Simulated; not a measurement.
Computed results, one entry a study.

## Lattice dynamics of Cu3Hg (built on the sites of a database entry of Li3Hg)

Symmetry: Fm-3m, No. 225, cubic system. Conventional cell: a = 6.020 Å, b = 6.020 Å, c = 6.020 Å, α = 90.00°, β = 90.00°, γ = 90.00°. Nearest to Cu lie 4 Cu at 2.61 Å and 4 Hg at 2.61 Å. Nearest to Cu lie 8 Cu at 2.61 Å. Hg has 8 Cu at 2.61 Å nearest. Farther neighbours are not listed.

```xyz
4
Lattice="0.0000 3.0099 3.0099 3.0099 0.0000 3.0099 3.0099 3.0099 0.0000" Properties=species:S:1:pos:R:3 pbc="T T T"
Cu    1.5050    1.5050    1.5050
Cu    4.5149    4.5149    4.5149
Cu    3.0099    3.0099    3.0099
Hg    0.0000    0.0000    0.0000
```

```
method                                                  : DFT PBE+D3(BJ), scalar-relativistic, plane waves, PAW
program                                                 : unnamed code
settings of one run                                     : cutoff 420 eV, 12×12×12 k-mesh, 4×4×4 q-mesh, Methfessel-Paxton occupations, smearing width 0.2 eV, PAW set soft 2
cost                                                    : 5 runs, 18 min in all on 8 threads of Arm Neoverse V2, shared host (the runs of this entry)
notes                                                   : The structure was built from a prototype and need not be the compound’s stable phase. The program’s warnings: vibrations at or below zero. With no gap, or one that is small against the smearing, the frequencies hang on the k mesh and the smearing, most of all near Kohn anomalies. The phonon runs are without spin polarisation, although the cell has an odd electron count. Spin-orbit coupling is left out, which can matter for the heavy elements here. In the phonons the program treats the change of the C6 weights of the dispersion term with coordination only in part. The starting cell was built on a prototype and not taken from a measurement, so the phase need not exist. These are harmonic frequencies at zero temperature: anharmonic shifts, linewidths and thermal expansion are left out.
space group after relaxation (within 0.01 Å)            : Fm-3m
volume per atom                                         : 13.6 Å³
electronic character                                    : no gap on this mesh
highest optical mode at the zone centre (no LO-TO term) : 194 cm⁻¹
lowest optical zone-centre mode                         : 134 cm⁻¹
lowest mode on the q mesh (acoustic modes at Γ apart)   : -35.0 cm⁻¹
highest frequency on the path or at a solved wavevector : 213 cm⁻¹
imaginary modes on the 4×4×4 q mesh                     : yes
```

Modes are clearly imaginary (beyond 10i cm⁻¹) at 4 of the 8 irreducible wavevectors, most at q = (0, -0.5, -0.5) (35.0i cm⁻¹), so this structure is not a minimum of the energy. The optical modes at Γ span 134 to 194 cm⁻¹.

[Logs are printed without paths, hosts, clocks, repeated set-up lines and the standing remarks that a program may print on its own settings, such as how far it seeks lower states.]

[Hosts, paths, dates, database ids (printed as entryN), source tags and the programs' standing remarks are cut or masked in the printed files.]
